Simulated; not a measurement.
Records of electronic-structure calculations.

### The stack of 1T-PbBrI under In2Se2, shifted by a third of the diagonal between two gates

The cell holds 7 atoms: 1 I, 1 Pb, 1 Br, 2 Se and 2 In. Cell: a = 4.160 Å, b = 4.160 Å, c = 53.007 Å, α = 90.0°, β = 90.0°, γ = 120.0°. Regions: layer 1: 1T-PbBrI, 3 atoms (1 I, 1 Pb and 1 Br); layer 2: In2Se2, 4 atoms (2 Se and 2 In). Vacuum lies along c.

| Quantity | Value |
| --- | --- |
| method | plane-wave DFT, PBE-D3(BJ), built-in PAW (and 1 further level or step) |
| program | unnamed code |
| settings of one run | cutoff 420 eV, 24×24×1 k-mesh, Fermi-Dirac occupations, smearing width 0.02585 eV, 2 layers, stack of 1T-PbBrI under In2Se2, shifted by a third of the diagonal, gates two, opposite, displacement field 0, PAW set soft 2, distance from the layer to a gate 6 Å |
| cost | 8 runs, 36 min in all on 4 threads of Arm Neoverse V1, shared host (the runs of this entry) |
| notes | The program’s warnings: xc potential rough in thin density. Spin-orbit coupling is left out, which matters for the bands of elements this heavy. |
| gap with uncharged gates | 1.09 eV |
| electrostatic distance between the gates | 11.3 Å |
| geometric distance between the gates | 24.2 Å |
| gap at 4.34 V/nm | 1.08 eV |

The gap goes from 1.09 to 1.08 eV at 4.3 V/nm. The layers screen the field: the voltage is that of a vacuum gap 12.9 Å narrower than the real distance.

[Hosts, paths, dates, database ids (printed as entryN), source tags and the programs' standing remarks are cut or masked in the printed files.]

[Maps of the electrostatic potential energy from the program leave out the sawtooth potential of an applied field or a dipole correction, so their vacuum need not be flat; planar profiles and work functions include it.]
